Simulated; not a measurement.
# Calculated records

## I(V) of Pt(100) / 4.0 Å vacuum / Rh(100)

The cell holds 27 atoms: 13 Pt and 14 Rh. Its edges and angles: a = 2.773 Å, b = 2.773 Å, c = 64.777 Å, α = 90.0°, β = 90.0°, γ = 90.0°. It derives from Pt and Rh. Regions: left lead, 13 atoms (13 Pt); right lead, 14 atoms (14 Rh). Vacuum lies along c.

- method: plane-wave DFT, LDA, PAW files; density and current solved under bias between two reservoirs (Landauer), atoms on ideal sites; PAW set soft_1 (and 1 further level or step)
- program: unnamed code
- settings of one run: cutoff 420 eV, 7×7×1 k-mesh, Fermi-Dirac occupations, smearing width 0.1 eV, left face Pt(100), right face Rh(100), gap 4 A, plane to plane, PAW set soft 1
- cost: 2 runs, 39 min in all on 4 threads of Arm Neoverse V1, shared host (the runs of this entry)
- notes: The program’s warnings: xc potential rough in thin density. On every other k-point the current differs by up to 4.0 % (at 0.5 V), a sign, though no proof, that the mesh serves. Spin-orbit coupling is left out, which matters for Pt.
- conductance at 0 V: 3.8e14 S/m²
- current density at -1 V: -3.01e14 A/m²
- current density at -0.5 V: -1.58e14 A/m²
- current density at 0.5 V: 2.21e14 A/m²
- current density at 1 V: 3.96e14 A/m²
- voltage drop at 1 V: 0.866 V

The junction passes 4.0e14 A/m² at 1 V and has a conductance of 3.8e14 S/m² at 0 V. With 0.38 G0 per surface cell the junction lies between tunnelling and contact.

[Hosts, paths, dates, database ids (printed as entryN), source tags and the programs' standing remarks are cut or masked in the printed files.]
